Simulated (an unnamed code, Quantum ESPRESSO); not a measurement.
# Band offsets of the AlN/BP(110) superlattice, 5 + 5 layers, a = 4.385 Å, part 2 of 7

Aim: valence and conduction offsets of the AlN/BP(110) superlattice, 5 + 5 layers, a = 4.385 Å from the line-up of mean potentials.

Quantum ESPRESSO 7.5; plane-wave DFT, LDA, GBRV ultrasoft pseudopotentials; cross-check by the unnamed code with PAW datasets.

So far. Step 3 (Self-consistent run of bulk AlN): The run needed 9 iterations to bring the estimated error under 1e-07 Ry.

### 4. Band structure of bulk AlN

A bands run reads the converged density and follows the path given under K_POINTS.

Contents of a.bands.in:

```
&control
  prefix = 'a.bands'
  outdir = './out'
  pseudo_dir = './pseudo'
  calculation = 'bands'
/
&system
  ibrav = 0
  nat = 4
  ntyp = 2
  ecutwfc = 40
  ecutrho = 200
  occupations = 'smearing'
  smearing = 'fd'
  degauss = 0.002
  nbnd = 16
/
&electrons
  conv_thr = 1e-07
  mixing_beta = 0.5
  electron_maxstep = 120
/
ATOMIC_SPECIES
  Al  26.9815  al_lda_v1.uspp.F.UPF
  N   14.0070  n_lda_v1.2.uspp.F.UPF
CELL_PARAMETERS angstrom
  4.38500000000000 0.00000000000000 0.00000000000000
  0.00000000000000 3.10066323550301 0.00000000000000
  0.00000000000000 0.00000000000000 3.10066323550301
ATOMIC_POSITIONS crystal
  Al  0.000000000000 0.000000000000 0.000000000000
  N   0.250000000000 0.500000000000 0.000000000000
  Al  0.500000000000 0.500000000000 0.500000000000
  N   0.750000000000 0.000000000000 0.500000000000
K_POINTS crystal_b
6
  0.0000000000 0.0000000000 0.0000000000 20
  1.0000000000 0.0000000000 0.0000000000 1
  0.0000000000 0.0000000000 0.0000000000 20
  0.5000000000 0.0000000000 0.5000000000 1
  0.0000000000 0.0000000000 0.0000000000 20
  0.0000000000 0.5000000000 0.5000000000 1
```

Command:

```bash
$ cp -r out/a.save out/a.bands.save
$ cp out/a.xml out/a.bands.xml
$ OMP_NUM_THREADS=1 mpirun -n 2 pw.x -nk 2 -in a.bands.in > a.bands.out
```

Log:

```text
[banner, memory and clock lines left out]
Program PWSCF v.7.5 starts

          URL

     Atomic positions and unit cell read from directory:
     ./out/a.bands.save/

     Found identity + ( -0.5000 -0.5000 -0.5000) symmetry
     This is a supercell, fractional translations are disabled
     Message from routine setup:
     using ibrav=0 with symmetry is DISCOURAGED, use correct ibrav instead

     G-vector sticks info

     bravais-lattice index     =            0
     lattice parameter (alat)  =       8.2864  a.u.
     unit-cell volume          =     284.4955 (a.u.)^3
     number of atoms/cell      =            4
     number of atomic types    =            2
     number of electrons       =        16.00
     number of Kohn-Sham states=           16
     kinetic-energy cutoff     =      40.0000  Ry
     charge density cutoff     =     200.0000  Ry
     Exchange-correlation= SLA  PZ   NOGX NOGC
                           (   1   1   0   0   0   0   0)

     celldm(1)=   8.286449  celldm(2)=   0.000000  celldm(3)=   0.000000
     celldm(4)=   0.000000  celldm(5)=   0.000000  celldm(6)=   0.000000

     crystal axes: (cart. coord. in units of alat)
               a(1) = (   1.000000   0.000000   0.000000 )
               a(2) = (   0.000000   0.707107   0.000000 )
               a(3) = (   0.000000   0.000000   0.707107 )

     reciprocal axes: (cart. coord. in units 2 pi/alat)
               b(1) = (  1.000000  0.000000  0.000000 )
               b(2) = (  0.000000  1.414214  0.000000 )
               b(3) = (  0.000000  0.000000  1.414214 )

     PseudoPot. # 1 for Al read from file:
     ./pseudo/al_lda_v1.uspp.F.UPF
     Pseudo is Ultrasoft + core correction, Zval =  3.0
     Generated by new atomic code, or converted to UPF format
     Using radial grid of  893 points,  3 beta functions with:
                l(1) =   0
                l(2) =   1
                l(3) =   2
     Q(r) pseudized with  8 coefficients,  rinner =    0.900   0.900   0.900
                                                       0.900   0.900

     PseudoPot. # 2 for N  read from file:
     ./pseudo/n_lda_v1.2.uspp.F.UPF
     Pseudo is Ultrasoft + core correction, Zval =  5.0
     Generated by new atomic code, or converted to UPF format
     Using radial grid of  729 points,  4 beta functions with:
                l(1) =   0
                l(2) =   0
                l(3) =   1
                l(4) =   1
     Q(r) pseudized with  8 coefficients,  rinner =    0.900   0.900   0.900

     atomic species   valence    mass     pseudopotential
     Al                3.00    26.98150     Al( 1.00)
     N                 5.00    14.00700     N ( 1.00)

      8 Sym. Ops. (no inversion) found

   Cartesian axes

     site n.     atom                  positions (alat units)
         1        Al     tau(   1) = (   0.0000000   0.0000000   0.0000000  )
         2        N      tau(   2) = (   0.2500000   0.3535534   0.0000000  )
         3        Al     tau(   3) = (   0.5000000   0.3535534   0.3535534  )
         4        N      tau(   4) = (   0.7500000   0.0000000   0.3535534  )

     number of k points=    63  Fermi-Dirac smearing, width (Ry)=  0.0020
                       cart. coord. in units 2pi/alat
        k(    1) = (   0.0000000   0.0000000   0.0000000), wk =   0.0317460
        k(    2) = (   0.0500000   0.0000000   0.0000000), wk =   0.0317460
        k(    3) = (   0.1000000   0.0000000   0.0000000), wk =   0.0317460
        k(    4) = (   0.1500000   0.0000000   0.0000000), wk =   0.0317460
        k(    5) = (   0.2000000   0.0000000   0.0000000), wk =   0.0317460
        k(    6) = (   0.2500000   0.0000000   0.0000000), wk =   0.0317460
        k(    7) = (   0.3000000   0.0000000   0.0000000), wk =   0.0317460
        k(    8) = (   0.3500000   0.0000000   0.0000000), wk =   0.0317460
        k(    9) = (   0.4000000   0.0000000   0.0000000), wk =   0.0317460
        k(   10) = (   0.4500000   0.0000000   0.0000000), wk =   0.0317460
        k(   11) = (   0.5000000   0.0000000   0.0000000), wk =   0.0317460
        k(   12) = (   0.5500000   0.0000000   0.0000000), wk =   0.0317460
        k(   13) = (   0.6000000   0.0000000   0.0000000), wk =   0.0317460
        k(   14) = (   0.6500000   0.0000000   0.0000000), wk =   0.0317460
        k(   15) = (   0.7000000   0.0000000   0.0000000), wk =   0.0317460
        k(   16) = (   0.7500000   0.0000000   0.0000000), wk =   0.0317460
        k(   17) = (   0.8000000   0.0000000   0.0000000), wk =   0.0317460
        k(   18) = (   0.8500000   0.0000000   0.0000000), wk =   0.0317460
        k(   19) = (   0.9000000   0.0000000   0.0000000), wk =   0.0317460
        k(   20) = (   0.9500000   0.0000000   0.0000000), wk =   0.0317460
        k(   21) = (   1.0000000   0.0000000   0.0000000), wk =   0.0317460
        k(   22) = (   0.0000000   0.0000000   0.0000000), wk =   0.0317460
        k(   23) = (   0.0250000   0.0000000   0.0353553), wk =   0.0317460
        k(   24) = (   0.0500000   0.0000000   0.0707107), wk =   0.0317460
        k(   25) = (   0.0750000   0.0000000   0.1060660), wk =   0.0317460
        k(   26) = (   0.1000000   0.0000000   0.1414214), wk =   0.0317460
        k(   27) = (   0.1250000   0.0000000   0.1767767), wk =   0.0317460
        k(   28) = (   0.1500000   0.0000000   0.2121320), wk =   0.0317460
        k(   29) = (   0.1750000   0.0000000   0.2474874), wk =   0.0317460
        k(   30) = (   0.2000000   0.0000000   0.2828427), wk =   0.0317460
        k(   31) = (   0.2250000   0.0000000   0.3181981), wk =   0.0317460
        k(   32) = (   0.2500000   0.0000000   0.3535534), wk =   0.0317460
        k(   33) = (   0.2750000   0.0000000   0.3889087), wk =   0.0317460
        k(   34) = (   0.3000000   0.0000000   0.4242641), wk =   0.0317460
        k(   35) = (   0.3250000   0.0000000   0.4596194), wk =   0.0317460
        k(   36) = (   0.3500000   0.0000000   0.4949747), wk =   0.0317460
        k(   37) = (   0.3750000   0.0000000   0.5303301), wk =   0.0317460
        k(   38) = (   0.4000000   0.0000000   0.5656854), wk =   0.0317460
        k(   39) = (   0.4250000   0.0000000   0.6010408), wk =   0.0317460
        k(   40) = (   0.4500000   0.0000000   0.6363961), wk =   0.0317460
        k(   41) = (   0.4750000   0.0000000   0.6717514), wk =   0.0317460
        k(   42) = (   0.5000000   0.0000000   0.7071068), wk =   0.0317460
        k(   43) = (   0.0000000   0.0000000   0.0000000), wk =   0.0317460
        k(   44) = (   0.0000000   0.0353553   0.0353553), wk =   0.0317460
        k(   45) = (   0.0000000   0.0707107   0.0707107), wk =   0.0317460
        k(   46) = (   0.0000000   0.1060660   0.1060660), wk =   0.0317460
[...]
-8.1254  -5.5921   1.7810   4.3108   4.8246   5.7370   6.4931   6.4931
    10.3266  11.2891  15.2368  18.2767  18.7876  18.7876  19.6708  21.4002

          k = 0.1250 0.0000 0.1768 (  1217 PWs)   bands (ev):

    -8.0434  -5.6344   1.8605   4.1532   4.8824   5.3684   6.4646   6.4646
    10.5976  11.5629  15.4504  18.0987  18.8286  18.8286  19.4451  21.1801

          k = 0.1500 0.0000 0.2121 (  1203 PWs)   bands (ev):

    -7.9447  -5.6819   1.9255   4.0212   4.9514   4.9702   6.4318   6.4318
    10.8989  11.8434  15.6853  17.9073  18.8462  18.8462  19.1774  20.9190

          k = 0.1750 0.0000 0.2475 (  1209 PWs)   bands (ev):

    -7.8303  -5.7329   1.9545   3.9429   4.5538   5.0303   6.3957   6.3957
    11.2232  12.1181  15.9192  17.7112  18.8250  18.8250  18.8894  20.6229

          k = 0.2000 0.0000 0.2828 (  1208 PWs)   bands (ev):

    -7.7015  -5.7856   1.9296   3.9405   4.1282   5.1181   6.3574   6.3574
    11.5655  12.3781  16.1179  17.5169  18.6139  18.7567  18.7567  20.2998

          k = 0.2250 0.0000 0.3182 (  1208 PWs)   bands (ev):

    -7.5599  -5.8384   1.8473   3.7004   4.0201   5.2130   6.3179   6.3179
    11.9225  12.6168  16.2333  17.3295  18.3946  18.6439  18.6440  19.9585

          k = 0.2500 0.0000 0.3536 (  1209 PWs)   bands (ev):

    -7.4076  -5.8897   1.7200   3.2767   4.1699   5.3133   6.2782   6.2783
    12.2911  12.8298  16.2173  17.1521  18.2715  18.4983  18.4983  19.6083

          k = 0.2750 0.0000 0.3889 (  1217 PWs)   bands (ev):

    -7.2469  -5.9385   1.5662   2.8629   4.3706   5.4168   6.2394   6.2394
    12.6683  13.0148  16.0627  16.9869  18.2439  18.3342  18.3342  19.2588

          k = 0.3000 0.0000 0.4243 (  1219 PWs)   bands (ev):

    -7.0811  -5.9838   1.4024   2.4647   4.6037   5.5211   6.2023   6.2024
    13.0488  13.1714  15.8139  16.8349  18.1650  18.1650  18.2638  18.9187

          k = 0.3250 0.0000 0.4596 (  1210 PWs)   bands (ev):

    -6.9137  -6.0248   1.2407   2.0880   4.8536   5.6235   6.1678   6.1678
    13.3005  13.4213  15.5310  16.6971  18.0006  18.0006  18.2788  18.5966

          k = 0.3500 0.0000 0.4950 (  1213 PWs)   bands (ev):

    -6.7495  -6.0610   1.0894   1.7390   5.1072   5.7211   6.1365   6.1365
    13.4044  13.7584  15.2765  16.5742  17.8484  17.8484  18.2568  18.3002

          k = 0.3750 0.0000 0.5303 (  1209 PWs)   bands (ev):

    -6.5937  -6.0920   0.9543   1.4246   5.3523   5.8108   6.1090   6.1090
    13.4860  13.9891  15.1430  16.4669  17.7135  17.7135  18.0364  18.1840

          k = 0.4000 0.0000 0.5657 (  1206 PWs)   bands (ev):

    -6.4525  -6.1175   0.8393   1.1521   5.5770   5.8897   6.0859   6.0859
    13.5481  14.0205  15.2361  16.3765  17.5995  17.5995  17.8113  18.0573

          k = 0.4250 0.0000 0.6010 (  1210 PWs)   bands (ev):

    -6.3327  -6.1375   0.7473   0.9292   5.7693   5.9546   6.0675   6.0675
    13.5935  13.9095  15.5040  16.3042  17.5087  17.5087  17.6302  17.8822

          k = 0.4500 0.0000 0.6364 (  1210 PWs)   bands (ev):

    -6.2408  -6.1518   0.6803   0.7632   5.9174   6.0031   6.0541   6.0541
    13.6243  13.7768  15.8196  16.2513  17.4428  17.4428  17.4976  17.6757

          k = 0.4750 0.0000 0.6718 (  1220 PWs)   bands (ev):

    -6.1830  -6.1604   0.6396   0.6607   6.0112   6.0331   6.0460   6.0460
    13.6422  13.6819  16.0910  16.2191  17.4029  17.4029  17.4167  17.4802

          k = 0.5000 0.0000 0.7071 (  1220 PWs)   bands (ev):

    -6.1632  -6.1632   0.6260   0.6260   6.0433   6.0433   6.0433   6.0433
    13.6481  13.6481  16.2083  16.2083  17.3895  17.3895  17.3895  17.3895

          k = 0.0000 0.0000 0.0000 (  1229 PWs)   bands (ev):

    -8.2738  -5.5084   1.5886   4.7189   4.7189   6.5476   6.5476   6.5476
     9.7634  10.6423  14.8172  18.6560  18.6560  18.6560  20.0509  21.8023

          k = 0.0000 0.0354 0.0354 (  1229 PWs)   bands (ev):

    -8.2613  -5.5069   1.6023   4.6895   4.6901   6.4871   6.5336   6.5336
     9.8237  10.7080  14.8637  18.6117  18.6743  18.6743  20.0297  21.7140

          k = 0.0000 0.0707 0.0707 (  1225 PWs)   bands (ev):

    -8.2239  -5.5025   1.6431   4.6060   4.6068   6.3173   6.4921   6.4921
     9.9979  10.8919  15.0003  18.4838  18.7287  18.7287  19.9664  21.4609

          k = 0.0000 0.1061 0.1061 (  1213 PWs)   bands (ev):

    -8.1620  -5.4955   1.7108   4.4725   4.4855   6.0654   6.4249   6.4250
    10.2688  11.1624  15.2195  18.2854  18.8173  18.8173  19.8615  21.0744

          k = 0.0000 0.1414 0.1414 (  1205 PWs)   bands (ev):

    -8.0761  -5.4867   1.8045   4.2983   4.3433   5.7598   6.3351   6.3351
    10.6133  11.4829  15.5096  18.0340  18.9375  18.9375  19.7155  20.5949

          k = 0.0000 0.1768 0.1768 (  1211 PWs)   bands (ev):

    -7.9670  -5.4769   1.9231   4.0935   4.1972   5.4230   6.2260   6.2261
    11.0055  11.8175  15.8567  17.7489  19.0857  19.0857  19.5286  20.0642

          k = 0.0000 0.2121 0.2121 (  1209 PWs)   bands (ev):

    -7.8359  -5.4671   2.0651   3.8683   4.0610   5.0705   6.1020   6.1020
    11.4172  12.1298  16.2450  17.4500  19.2582  19.2582  19.3010  19.3912

          k = 0.0000 0.2475 0.2475 (  1210 PWs)   bands (ev):

    -7.6842  -5.4581   2.2275   3.6331   3.9453   4.7128   5.9671   5.9671
    11.8153  12.3793  16.6580  17.1580  18.7432  19.0166  19.0338  19.4512

          k = 0.0000 0.2828 0.2828 (  1210 PWs)   bands (ev):

    -7.5137  -5.4510   2.4051   3.3992   3.8577   4.3569   5.8257   5.8257
    12.1583  12.5217  16.8895  17.0770  18.2329  18.5911  18.7312  19.6610

          k = 0.0000 0.3182 0.3182 (  1202 PWs)   bands (ev):

    -7.3266  -5.4464   2.5822   3.1866   3.8031   4.0074   5.6817   5.6817
    12.3964  12.5205  16.6428  17.4730  17.9040  18.3018  18.4103  19.8836

          k = 0.0000 0.3536 0.3536 (  1208 PWs)   bands (ev):

    -7.1258  -5.4448   2.6831   3.0736   3.6680   3.7846   5.5388   5.5388
    12.3677  12.4825  16.3942  17.7098  17.7922  18.1982  18.1995  20.1153

          k = 0.0000 0.3889 0.3889 (  1202 PWs)   bands (ev):

    -6.9146  -5.4464   2.5823   3.1866   3.3414   3.8031   5.4004   5.4005
    12.0918  12.3964  16.1341  17.4730  17.8809  18.3018  18.4103  20.3521

          k = 0.0000 0.4243 0.4243 (  1222 PWs)   bands (ev):

    -6.6972  -5.4510   2.4051   3.0301   3.3992   3.8577   5.2694   5.2694
    11.7403  12.1583  15.8771  17.0770  18.1087  18.5911  18.7312  20.5895

          k = 0.0000 0.4596 0.4596 (  1226 PWs)   bands (ev):

    -6.4787  -5.4581   2.2275   2.7372   3.6331   3.9453   5.1484   5.1484
    11.3590  11.8153  15.6382  16.6580  18.4143  19.0166  19.0338  20.8227

          k = 0.0000 0.4950 0.4950 (  1228 PWs)   bands (ev):

    -6.2649  -5.4671   2.0651   2.4659   3.8683   4.0610   5.0394   5.0394
    10.9825  11.4172  15.4251  16.2450  18.7525  19.3010  19.5238  21.0459

          k = 0.0000 0.5303 0.5303 (  1230 PWs)   bands (ev):

    -6.0628  -5.4769   1.9232   2.2208   4.0935   4.1972   4.9444   4.9444
    10.6351  11.0055  15.2417  15.8567  19.0908  19.5286  20.0642  21.2529

          k = 0.0000 0.5657 0.5657 (  1232 PWs)   bands (ev):

    -5.8803  -5.4867   1.8045   2.0070   4.2983   4.3433   4.8647   4.8647
    10.3335  10.6133  15.0900  15.5096  19.4042  19.7156  20.5949  21.4367

          k = 0.0000 0.6010 0.6010 (  1232 PWs)   bands (ev):

    -5.7259  -5.4955   1.7108   1.8308   4.4725   4.4855   4.8015   4.8015
    10.0892  10.2688  14.9711  15.2195  19.6721  19.8616  21.0744  21.5900

          k = 0.0000 0.6364 0.6364 (  1240 PWs)   bands (ev):

    -5.6079  -5.5025   1.6431   1.6986   4.6060   4.6068   4.7558   4.7558
     9.9098   9.9979  14.8857  15.0003  19.8775  19.9664  21.4609  21.7057

          k = 0.0000 0.6718 0.6718 (  1240 PWs)   bands (ev):

    -5.5338  -5.5069   1.6023   1.6165   4.6895   4.6901   4.7281   4.7282
     9.8003   9.8237  14.8343  14.8637  20.0068  20.0297  21.7140  21.7778

          k = 0.0000 0.7071 0.7071 (  1240 PWs)   bands (ev):

    -5.5084  -5.5084   1.5886   1.5886   4.7189   4.7189   4.7189   4.7189
     9.7634   9.7634  14.8172  14.8172  20.0509  20.0509  21.8023  21.8023

     XML data file, pseudopotentials, collected wavefunctions

```

This step gave:

```
valence top, on the run's zero       : 6.548 eV
conduction bottom, on the run's zero : 9.763 eV
gap by band count                    : 3.216 eV
```

Band numbers count within the set of bands kept for display; the cell holds two formula units, so the X point along 001 folds onto the zone centre. The electronic bands at the labelled points (eV, zero at the Fermi level, which the smearing puts inside the gap; v1 is the highest filled band, c1 the lowest empty one):

```tsv
point	v4	v3	v2	v1	c1	c2	c3	c4
L	-2.58	-2.58	-2.58	-2.58	5.02	5.02	7.58	7.58
halfway	-4.46	-3.31	-2.35	-2.35	3.67	4.20	7.59	8.53
Γ	-3.91	-2.08	-2.08	-2.08	1.14	2.02	6.19	10.03
halfway	-4.96	-4.84	-3.09	-3.09	3.74	3.86	7.77	9.08
X	-3.91	-3.91	-3.91	-3.91	1.14	1.14	6.19	6.19
```

The electronic bands as a text plot (rows in eV, shown from -8.0 to 6.2 only):

```
    5.9 |                         ++                            +
    5.3 |++++++++
    4.7 |  +++++++++
    4.1 |           ++++                      +++++
    3.5 |            ++++++                +++++++++++
    2.9 |               +  +++          ++++++      +++++
    2.3 |                +++  ++++  ++++  +            +++
    1.8 |                   ++++  ++   +++               ++++
    1.2 |                       +++++++                      ++++
    0.6 |
    0.0 |
   -0.6 |
   -1.2 |
   -1.8 |                        ***
   -2.4 |*************************  **********
   -3.0 |  **********       **          ***   ******
   -3.6 |      ****  ***********           **       *********
   -4.2 |          **    **  **************  ***         ********
   -4.7 |            ********             ****************
   -5.3 |            **                       ********
   -5.9 |          **                         ***********
   -6.5 |        **    ******             ****        *******
   -7.1 |      ********      *************                *******
   -7.7 |********
         L                        Γ                             X
```

### 5. Electrostatic potential of bulk AlN

plot_num = 11 writes the bare and Hartree potential, whose mean serves as the common reference.

Contents of a.pot.in:

```
&inputpp
  prefix = 'a'
  outdir = './out'
  filplot = 'a.pot.dat'
  plot_num = 11
/
```

Command:

```bash
$ OMP_NUM_THREADS=1 mpirun -n 2 pp.x -in a.pot.in > a.pot.out
```

Log:

```text
[banner, memory and clock lines left out]
Program POST-PROC v.7.5 starts

          URL

     ./out/a.save/

     IMPORTANT: XC functional enforced from input :
     Exchange-correlation= PZ
                           (   1   1   0   0   0   0   0)
     Any further DFT definition will be discarded
     Please, verify this is what you really want

     Calling punch_plot, plot_num =  11
     Writing data to file  a.pot.dat
     Message from routine chdens:
     namelist plot not found or invalid, exiting
```

Electrostatic potential energy of an electron; zero at the Fermi level, which the smearing puts inside the gap. The potential energy, planar mean by z:

```tsv
z (Å)	potential energy, planar mean (eV)
0.00	-12.3
0.11	-11.6
0.23	-9.99
0.34	-7.79
0.46	-5.64
0.57	-4.03
0.69	-3.10
0.80	-2.91
0.92	-3.48
1.03	-4.75
1.15	-6.67
1.26	-8.92
1.38	-10.9
1.49	-12.1
1.61	-12.1
1.72	-10.9
1.84	-8.92
1.95	-6.67
2.07	-4.75
2.18	-3.48
2.30	-2.91
2.41	-3.10
2.53	-4.03
2.64	-5.64
2.76	-7.79
2.87	-9.99
2.99	-11.6
```

### 6. Planar and running averages of bulk AlN

A running mean over one period damps the atomic wiggles and leaves the mean of this pseudopotential's potential.

Contents of a.avg.in:

```
1
a.pot.dat
1.0
40
3
5.8594043198
```

Command:

```bash
$ OMP_NUM_THREADS=1 average.x < a.avg.in > a.avg.out
```

Log:

```text
[banner, memory and clock lines left out]
Program AVERAGE v.7.5 starts

          URL

     Reading header from file  a.pot.dat
     Reading data from file  a.pot.dat
     Output written to file avg.dat

[...]
```

This step gave:

```
average.x's running mean over the crystal, on the run's own zero                  : 1.360 eV
mean potential by an exact Fourier window over the crystal, on the run's own zero : 1.360 eV
```

Electrostatic potential energy of an electron; zero at the Fermi level, which the smearing puts inside the gap; window 3.1007 Å. The potential energy, running mean by z:

```tsv
z (Å)	potential energy, running mean (eV)
0.00	-7.14
0.16	-7.17
0.31	-7.23
0.47	-7.31
0.54	-7.34
0.70	-7.37
0.85	-7.37
1.01	-7.34
1.16	-7.27
1.32	-7.20
1.47	-7.14
1.55	-7.14
1.71	-7.17
1.86	-7.23
2.02	-7.31
2.17	-7.36
2.33	-7.38
2.48	-7.36
2.56	-7.34
2.71	-7.27
2.87	-7.20
3.02	-7.14
```

In a crystal the running mean should be flat; that of average.x keeps a ripple of 0.24 eV. The line-up therefore uses an exact Fourier window on the same potential.

[end of part 2 of 7]

[Logs are printed without paths, hosts, clocks, repeated set-up lines and the standing remarks that a program may print on its own settings, such as how far it seeks lower states.]

[Hosts, paths, dates, database ids (printed as entryN), source tags and the programs' standing remarks are cut or masked in the printed files.]

[Maps of the electrostatic potential energy from the unnamed code leave out the sawtooth potential of an applied field or a dipole correction, so their vacuum need not be flat; planar profiles and work functions include it.]
